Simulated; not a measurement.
**Ba2C (built on the sites of a database entry of Be2C): phonon inputs changed**

Which inputs matter for the phonons of Ba2C (built on the sites of a database entry of Be2C), and which break the run?

Program: an electronic-structure code. Level of theory: DFT LDA, scalar-relativistic, plane waves, PAW. Results are calculated unless marked as measured.

The structure was built from a prototype and need not be the compound's stable phase.

## Step 1: Starting point

Symmetry: Fm-3m, No. 225, cubic system. The conventional cell has a = 6.792 Å, b = 6.792 Å, c = 6.792 Å, α = 90.00°, β = 90.00°, γ = 90.00°. Nearest to Ba lie 4 C at 2.94 Å. C has 8 Ba at 2.94 Å nearest. Farther neighbours are not listed.

## Step 2: Linear response at the zone centre

The cell comes from relaxations at this level that are not shown. The zone centre comes first: it holds the modes that light can see, as far as symmetry allows. No field response is asked, since the mesh shows no gap.

Contents of input.yaml:

```yaml
crystal:
  lattice:
    - [0.0, 3.3958497574, 3.3958497574]
    - [3.3958497574, 0.0, 3.3958497574]
    - [3.3958497574, 3.3958497574, 0.0]
  atoms:
    - { symbol: Ba, position: [0.25, 0.25, 0.25] }
    - { symbol: Ba, position: [0.75, 0.75, 0.75] }
    - { symbol: C, position: [0.0, 0.0, 0.0] }
kpoints:
  mp_grid: { grid: [10, 10, 10] }
hamiltonian:
  xc: lda
scf:
  occupations: { method: methfessel_paxton, width: 0.15 }
output:
  eigenvalues: true
phonons:
  method: dfpt
```

Launch:

```bash
$ dft run input.yaml --threads 4 --pin off --max-ram 7168MiB --backend cpu --events-out ev --progress --plain --runs-dir out
```

Numbers of over 12 decimals in the logs are rounded to 6 here.

The log of the run:

```text
zone centre: on kpoints.mp_grid the ground state, and the responses unless they are solved on pairs of k-points, stand on 102 of the mesh's 1000 k-points, reduced under 8 symmetry operations, with k and −k counted as one. Each operation leaves every solved displacement unchanged or reverses it
Engine: dft, aarch64-unknown-linux-gnu
Pseudopotentials: kind: paw
Pseudopotential: Ba, paw, valence charge 10, recommended cutoff 420 eV (normal), Ba.paw
Pseudopotential: C, paw, valence charge 4, recommended cutoff 420 eV (normal), C.paw
Functional definition: SPW92
  exchange = slater_x
  correlation = pw_c
Crystal: 3 atoms, lattice volume = 78.320 Å³
Basis set: ecut = 420 eV, 1471 PW (Γ), exchange–correlation on 72×72×72 points (8 copies of the dense FFT grid, shifted against one another)
Bands: 16, of which v1, the nominal top of the filled ones, is band 12 counted from 1 (11 counted from 0)
Symmetry: 48 space group operations
k-points: 102 of 1000 (irreducible under 8 space group operations, time reversal used)
Non-local potential: Ba, projectors of the file, l = 0: 3, l = 1: 2, l = 2: 2, l = 3: 2
Non-local potential: C, projectors of the file, l = 0: 2, l = 1: 2, l = 2: 1
PAW form: soft (Blöchl's): semilocal exchange-correlation on the pseudo side does not see the compensation charge
PAW frozen core: Ba, regenerated for the run's functional, and the local potential with it (the file was generated under x = pbe(κ = 0.804, μ = 0.219515), c = pbe(β = 0.066725))
PAW frozen core: C, regenerated for the run's functional, and the local potential with it (the file was generated under x = pbe(κ = 0.804, μ = 0.219515), c = pbe(β = 0.066725))
PAW one-centre angular grid: Ba, 194 points (default); XC on 64 Gauss nodes
PAW one-centre angular grid: C, 110 points (default); XC on 64 Gauss nodes
Initial density: superposition of atomic densities (neutral atoms: chi_scale 0, normalization atom), corrected by the library's trained network
Initial wavefunctions: pseudopotential atomic-orbital guess
Functional: x = slater, c = lda
SCF iter   1: F=—  HF=-11800.501726 eV  |F-HF|=—  |Δ(HF+E_count)|=         —  Δρ=1.40e-2  dr2=3.66e-1  ethr=1.77e-3  ⟨swp⟩=8.5  Hψ=10214  notcnv=0
preconditioner: auto → Kerker (q_TF=auto, 2.240 Å⁻¹)  [metal: Δε(μ)=0.046 eV  Ē_g=10.880 eV  σ=0.150 eV  W_gap=0.26  n_scr=14 (ndim 8)  ℏωp=18.8 eV  f_vac=0.000  D(μ)=1.12/eV (n_scr^D=8)]
SCF iter   2: F=—  HF=-11800.455222 eV  |F-HF|=—  |Δ(HF+E_count)|=   4.65e-2  S|Δr|=    0.00e0  Δρ=5.64e-3  dr2=2.39e-2  ethr=1.53e-3  ⟨swp⟩=2.1  Hψ=3112  notcnv=0
SCF iter   3: F=—  HF=-11800.451883 eV  |F-HF|=—  |Δ(HF+E_count)|=   3.34e-3  S|Δr|=    0.00e0  Δρ=2.03e-3  dr2=2.77e-3  ethr=9.95e-5  ⟨swp⟩=2.0  Hψ=2042  notcnv=0
SCF iter   4: F=—  HF=-11800.451476 eV  |F-HF|=—  |Δ(HF+E_count)|=   4.07e-4  S|Δr|=    0.00e0  Δρ=3.20e-4  dr2=1.81e-4  ethr=1.16e-5  ⟨swp⟩=1.4  Hψ=1801  notcnv=0
SCF iter   5: F=—  HF=-11800.451447 eV  |F-HF|=—  |Δ(HF+E_count)|=   2.92e-5  S|Δr|=    0.00e0  Δρ=5.64e-5  dr2=2.93e-6  ethr=7.54e-7  ⟨swp⟩=1.5  Hψ=1727  notcnv=0
SCF iter   6: F=—  HF=-11800.451447 eV  |F-HF|=—  |Δ(HF+E_count)|=   2.81e-7  S|Δr|=    0.00e0  Δρ=1.42e-5  dr2=3.06e-7  ethr=1.22e-8  ⟨swp⟩=2.4  Hψ=2758  notcnv=0
SCF iter   7: F=—  HF=-11800.451447 eV  |F-HF|=—  |Δ(HF+E_count)|=   1.52e-7  S|Δr|=    0.00e0  Δρ=3.74e-6  dr2=1.95e-8  ethr=1.27e-9  ⟨swp⟩=1.8  Hψ=2050  notcnv=0
SCF iter   8: F=—  HF=-11800.451447 eV  |F-HF|=—  |Δ(HF+E_count)|=   1.58e-9  S|Δr|=    0.00e0  Δρ=4.69e-7  dr2=1.87e-10  ethr=8.12e-11  ⟨swp⟩=2.0  Hψ=2010  notcnv=0
SCF iter   9: F=-11800.451447 eV  HF=-11800.451447 eV  |F-HF|=1.82e-12  |Δ(HF+E_count)|=  1.82e-12  S|Δr|=    0.00e0  Δρ=9.11e-8  dr2=5.38e-12  ethr=1.00e-12  ⟨swp⟩=6.5  Hψ=8266  notcnv=0
SCF 1 converged in 9 iterations: F = -11800.451447 eV  dr2 = 5.38e-12
  greatest PAW one-centre occupation: 0.957 electrons in one spin orbital (limit 2), on the Ba atom at site 1 (counted from 0), in its partial waves of l = 0
DFPT response loops at Γ: preconditioner auto → Kerker (q_TF=auto, 2.240 Å⁻¹) (partly filled bands, converged f_vac=0.000); β = 1.00, the filter's whole step (`scf.mixing.beta` (0.50) is not read by the response loops under this deck's `scf.mixing.preconditioner`; to damp them name `kerker` or `kerker_dos`, under which they read `scf.mixing.beta`, and type it under 1.00, their step now; both keys bind the ground state too); Broyden in place of MSR1
SCF converged after 9 iterations
Stability not checked: this state was not tested for a lower state beside it, because cold or Methfessel-Paxton smearing, or corrected tetrahedra, fill the levels in a way that the test cannot read (fill_not_monotonic; see scf.lower_state_search)
Free energy (F): -11800.451447 eV
Harris-Foulkes:  -11800.451447 eV  (|F-HF|=1.82e-12)
Internal energy: -11800.453514 eV  (E = F + TS)
E sigma→0 (E₀):  -11800.451964 eV
Entropy (-TS):   0.002067 eV (0.689 meV/atom)
Fermi energy:    10.511818 eV
--- Per-component energies (eV) ---
  E_band       = -37.696408
  E_kinetic    = 425.394785
  E_local      = -543.321438  (includes V_loc(G=0)·N_el)
  E_nonlocal   = 149.364960
  E_hartree    = 173.755990
  E_xc         = -382.792052
  E_vxc        = -332.881904  (∫ρ·V_xc dr)
  E_paw        = -10206.579630  (= ΣΔE_a)
  E_vpaw       = -83.764820  (= ΣTr[D̂ρ^β])
  E_aug_tail   = 0.000002  (compensation charges beyond the density's cutoff)
  E_ewald      = -1416.903993
  E_core_change = 0.627864  (= ΣΔE_core)
  E_smearing   = 0.002067  (= −TS)
  E_closure    = 0.000000  (closes the sum)
  Σ components = -11800.451447   (vs F -11800.451447, Δ=0.00e0)
--- Band table (eV; the first three rows and the last of 102) ---
  k-point 0: bands = [... 8 lower, 2.4532, 8.3067, 8.3067, 8.3067, 10.5899, 10.5899, 10.7024, 15.0330]
  k-point 1: bands = [... 8 lower, 2.5530, 8.3272, 8.4000, 8.4000, 10.7501, 10.7501, 11.0472, 14.6084]
  k-point 2: bands = [... 8 lower, 2.7790, 8.5244, 8.6667, 8.6667, 11.2083, 11.2083, 11.8358, 13.8583]
  k-point 101: bands = [... 8 lower, 3.1100, 9.5323, 9.5750, 10.0262, 11.3896, 12.4792, 12.5970, 13.7060]
--- Phonons (Γ-DFPT): 2 representative perturbations + reference, on 102 of 1000 k-points (Σ response iterations 7) ---
  k mesh reduced under 8 symmetry operations, with k and −k counted as one. Each operation leaves every solved displacement unchanged or reverses it
  ASR residual: 1.088e-4 → 0.000e0 eV/Å²; symmetrization residual: 8.805e-7 eV/Å²
  ASR residual per site (eV/Å²): 5.69e-6 5.69e-6 1.09e-4
  Γ frequencies (cm⁻¹): 0.00 0.00 0.00 67.96 67.96 67.96 247.04 247.04 247.04
  non-analytic LO–TO correction: not included (Born effective charges unavailable; polar crystals: no LO–TO splitting at Γ)
```

The job ended after 18 s (4 threads of Arm Neoverse V1, shared host; peak memory 0.77 GiB; 64 s of CPU time).

The column dr2 measures how far the density is from self-consistency, as an energy; F and HF (Harris–Foulkes) agree once it is small.

This step gave:

* volume per atom: 26.11 Å³
* gap on the k-mesh: 0 eV
* sum-rule residual before enforcement: 1.09e-4 eV/Å²
* point group: m-3m
* highest optical mode at the zone centre (no LO-TO term): 247.0 cm⁻¹
* lowest optical zone-centre mode: 67.96 cm⁻¹

Patterns of degenerate modes are one choice out of their space. Modes at Γ, with each element's share of the kinetic energy:

```
mode  frequency (cm⁻¹)  symmetry  Ba %  C %
   1               0.0  acoustic    96    4
   2               0.0  acoustic    96    4
   3               0.0  acoustic    96    4
   4              68.0       T2g   100    0
   5              68.0       T2g   100    0
   6              68.0       T2g   100    0
   7             247.0       T1u     4   96
   8             247.0       T1u     4   96
   9             247.0       T1u     4   96
```

Displacements in mode 4 (68.0 cm⁻¹), the largest set to 1:
```
Ba1 -0.10 -1.00 -0.36
Ba2  0.10  1.00  0.36
C3   0.00  0.00  0.00
```

Displacements in mode 8 (247.0 cm⁻¹), the largest set to 1:
```
Ba1  0.00 -0.04 -0.03
Ba2  0.00 -0.04 -0.03
C3   0.00  1.00  0.68
```

Before it was imposed, the acoustic sum rule was missed by 1.1e-4 eV/Å². Small misses are needed for a sound result but don't prove that mesh and cutoff are converged. The lowest optical mode is real, 68.0 cm⁻¹.

## Step 3: Phonons on a q mesh

Stability and thermal properties need the whole zone. Linear response on a 2×2×2 q mesh gives force constants as far as a supercell of that size would.

input.yaml, as its differences from that of step 2:

```diff
@@ -19 +19,8 @@
   method: dfpt
+  qmesh: [2, 2, 2]
+  temperatures: { t_max: 1000, t_step: 50 }
+  qpath:
+    path:
+      - [[0.0, 0.0, 0.0], [0.5, 0.0, 0.5], [0.625, 0.25, 0.625]]
+      - [[0.375, 0.375, 0.75], [0.0, 0.0, 0.0], [0.5, 0.5, 0.5], [0.5, 0.25, 0.75], [0.5, 0.0, 0.5]]
+    npoints: 10
```

The log of the run:

```text
Warning: phonons: the dynamical matrix that this run interpolates holds no multipole term above the dipole-dipole one, and a site of this crystal is no centre of inversion, so its interpolated transverse optical and acoustic branches and sound speeds can stay off near Gamma, and the density of states and the thermodynamics with them. What a run solves at a wave vector of phonons.qpoints, Gamma apart, where the deck admits one, is free of this, and under fd what a larger phonons.supercell samples
[...]
Crystal: 3 atoms, lattice volume = 78.320 Å³
Basis set: ecut = 420 eV, 1471 PW (Γ), exchange–correlation on 72×72×72 points (8 copies of the dense FFT grid, shifted against one another)
Bands: 16, of which v1, the nominal top of the filled ones, is band 12 counted from 1 (11 counted from 0)
Symmetry: 48 space group operations
k-points: 47 of 1000
[...]
SCF iter   1: F=—  HF=-11800.501880 eV  |F-HF|=—  |Δ(HF+E_count)|=         —  Δρ=1.40e-2  dr2=3.66e-1  ethr=1.77e-3  ⟨swp⟩=8.5  Hψ=4724  notcnv=0
[...]
SCF iter   9: F=-11800.451447 eV  HF=-11800.451447 eV  |F-HF|=5.46e-12  |Δ(HF+E_count)|=  1.09e-11  S|Δr|=    0.00e0  Δρ=8.50e-8  dr2=5.17e-12  ethr=1.00e-12  ⟨swp⟩=5.0  Hψ=4035  notcnv=0
SCF 1 converged in 9 iterations: F = -11800.451447 eV  dr2 = 5.17e-12
[...]
iter 1 solved again at ethr=4.53e-7 eV; its pass at ethr=3.10e-3 eV (dr2=1.09e-4 eV) is discarded
SCF iter   1: F=—  HF=-11800.451447 eV  |F-HF|=—  |Δ(HF+E_count)|=         —  Δρ=5.45e-7  dr2=1.41e-10  ethr=4.53e-7  ⟨swp⟩=3.0  Hψ=6617  notcnv=0
eigensolver tolerance schedule: the retry pair's looser diagonalisation over-reported the residual by 774266.19 of it (diagonalisation noise at an unbounded share of the residual, at the tolerance the schedule requests for it); recorded, not acted on — ethr = c·dr2/N_el stays at c = 1.0e-1
[...]
SCF iter   2: F=—  HF=-11800.451447 eV  |F-HF|=—  |Δ(HF+E_count)|=   6.92e-7  S|Δr|=    0.00e0  Δρ=3.48e-7  dr2=1.19e-10  ethr=1.00e-12  ⟨swp⟩=4.1  Hψ=2175  notcnv=0
[...]
SCF iter   4: F=-11800.451447 eV  HF=-11800.451447 eV  |F-HF|=0.00e0  |Δ(HF+E_count)|=  3.64e-12  S|Δr|=    0.00e0  Δρ=1.33e-7  dr2=7.61e-12  ethr=1.00e-12  ⟨swp⟩=3.2  Hψ=2270  notcnv=0
SCF 2 converged in 4 iterations: F = -11800.451447 eV  dr2 = 7.61e-12
phonons: the bands overlap, so this run is a metal and interpolates without the dipole-dipole term. If the crystal is really an insulator or semiconductor, its LO-TO splitting is missing
NSCF: frozen V_eff on 47 k-points
WARN: eigensolver did not converge in 5 slots of this pass, the one above among them; of largest residual over every band (k=5): 1 band(s) unlocked (lowest unlocked band 15, counted from 0; max residual 4.83e-3 eV among the unlocked bands, 4.83e-3 eV over every band); of lowest unlocked band (k=5): band 15
[...]
DFPT response loops at q = (0, 0, 0) (fractional): preconditioner auto → Kerker (q_TF=auto, 2.240 Å⁻¹) (partly filled bands, converged f_vac=0.000); β = 1.00, the filter's whole step (`scf.mixing.beta` (0.50) is not read by the response loops under this deck's `scf.mixing.preconditioner`; to damp them name `kerker` or `kerker_dos`, under which they read `scf.mixing.beta`, and type it under 1.00, their step now; both keys bind the ground state too); Broyden in place of MSR1
[...]
SCF converged after 9 iterations
[...]
Free energy (F): -11800.451447 eV
[...]
Internal energy: -11800.453514 eV  (E = F + TS)
E sigma→0 (E₀):  -11800.451964 eV
Entropy (-TS):   0.002067 eV (0.689 meV/atom)
Fermi energy:    10.511818 eV
[...]
--- Band table (eV; the first three rows and the last of 47) ---
  k-point 0: bands = [... 8 lower, 2.4532, 8.3067, 8.3067, 8.3067, 10.5899, 10.5899, 10.7024, 15.0330]
  k-point 1: bands = [... 8 lower, 2.5530, 8.3272, 8.4000, 8.4000, 10.7501, 10.7501, 11.0472, 14.6084]
  k-point 2: bands = [... 8 lower, 2.7790, 8.5244, 8.6667, 8.6667, 11.2083, 11.2083, 11.8358, 13.8583]
  k-point 46: bands = [... 8 lower, 3.1100, 9.5323, 9.5750, 10.0262, 11.3896, 12.4792, 12.5970, 13.7060]
--- Phonons (Γ-DFPT): 2 representative perturbations + reference (Σ response iterations 7) ---
  ASR residual: 8.340e-5 → 0.000e0 eV/Å²; symmetrization residual: 3.346e-7 eV/Å²
  ASR residual per site (eV/Å²): 6.40e-6 6.40e-6 8.34e-5
  Γ frequencies (cm⁻¹): 0.00 0.00 0.00 67.96 67.96 67.96 247.04 247.04 247.04
--- Phonons (arbitrary-q DFPT): 3 irreducible q on the 2×2×2 mesh ---
  q = [0.0000, 0.0000, 0.0000] (star 1, of the zone-centre solve; hermiticity 2.59e-7, symmetrization 4.71e-14): -0.00 -0.00 -0.00 67.96 67.96 67.96 247.04 247.04 247.04
  q = [0.0000, 0.0000, -0.5000] (star 4, 2 solved perturbations on 282 of 1000 k-point pairs; hermiticity 2.60e-7, symmetrization 8.82e-14): 56.59 56.59 78.07 81.34 81.34 90.60 204.54 204.54 288.99
  q = [0.0000, -0.5000, -0.5000] (star 3, 4 solved perturbations in 546 linear systems a pass and spin channel, the states on 171 of 1000 k-point pairs; hermiticity 2.16e-8, symmetrization 7.89e-14): -29.98 39.77 39.77 73.16 73.16 99.36 99.36 121.83 347.18
  sum rule: each row above includes the acoustic sum rule's correction from the zone centre's row sums; it moved no ω² by more than (1.37 cm⁻¹)²
  mesh force constants: q→R imaginary residual 6.69e-17; ASR residual 8.340e-5 → 0.000e0 eV/Å²; symmetrization residual 3.109e-15 eV/Å²
  interpolated dispersion: 62 rows × 9 modes
  density of states and harmonic sums: on the 16×16×16 q-mesh, interpolated from the force constants of a 2×2×2 supercell (no non-analytic term)
  largest difference from the sums on the solved wave vectors: F 1.82e-1 eV, S 2.41e-4 and C_V 5.91e-5 eV/K
  zero-point energy: 0.065904 eV/cell   skipped modes (ω ≤ 0): 16, of them read as no rigid motion or as one in doubt: 13 (6.372e-2 modes/cell left out, lowest -29.98 cm⁻¹)   left out of the sums: 7.16e-3 of the cell's modes: C_V's classical limit lies that fraction below 3 k_B per atom; for a crystal, a wire or a layer, F and S can be off by more, and a phonons.interpolated_qmesh denser along its periods is the remedy for the sampling
```

Elapsed: 86 s, on 4 threads; peak memory 1.2 GiB; 5.4 min of CPU time.

Numbers from this step:

- sum-rule residual before enforcement: 8.34e-5 eV/Å²
- lowest frequency on the path: -29.98 cm⁻¹
- highest frequency on the path or at a solved wavevector: 347.2 cm⁻¹
- lowest mode on the q mesh (acoustic modes at Γ apart): -29.98 cm⁻¹

Frequencies (cm⁻¹) solved at each irreducible wavevector; negative means imaginary. Frequencies by wavevector, by row:

```
q in reciprocal lattice units  star  mode 1  mode 2  mode 3  mode 4  mode 5  mode 6  mode 7  mode 8  mode 9
                        0 0 0     1       0       0       0      68      68      68     247     247     247
                     0 0 -0.5     4    56.6    56.6    78.1    81.3    81.3    90.6   204.5   204.5     289
                  0 -0.5 -0.5     3     -30    39.8    39.8    73.2    73.2    99.4    99.4   121.8   347.2
```

Symmetry leaves 3 wavevectors to solve. The lowest mode among them, the acoustic zeros apart, lies at q = (0, -0.5, -0.5) and is imaginary, 30.0i cm⁻¹, so the energy falls along it.

[end of part 1 of 2]

[Logs are printed without paths, hosts, clocks, repeated set-up lines and the standing remarks that a program may print on its own settings, such as how far it seeks lower states.]

[Hosts, paths, dates, database ids (printed as entryN), source tags and the programs' standing remarks are cut or masked in the printed files.]
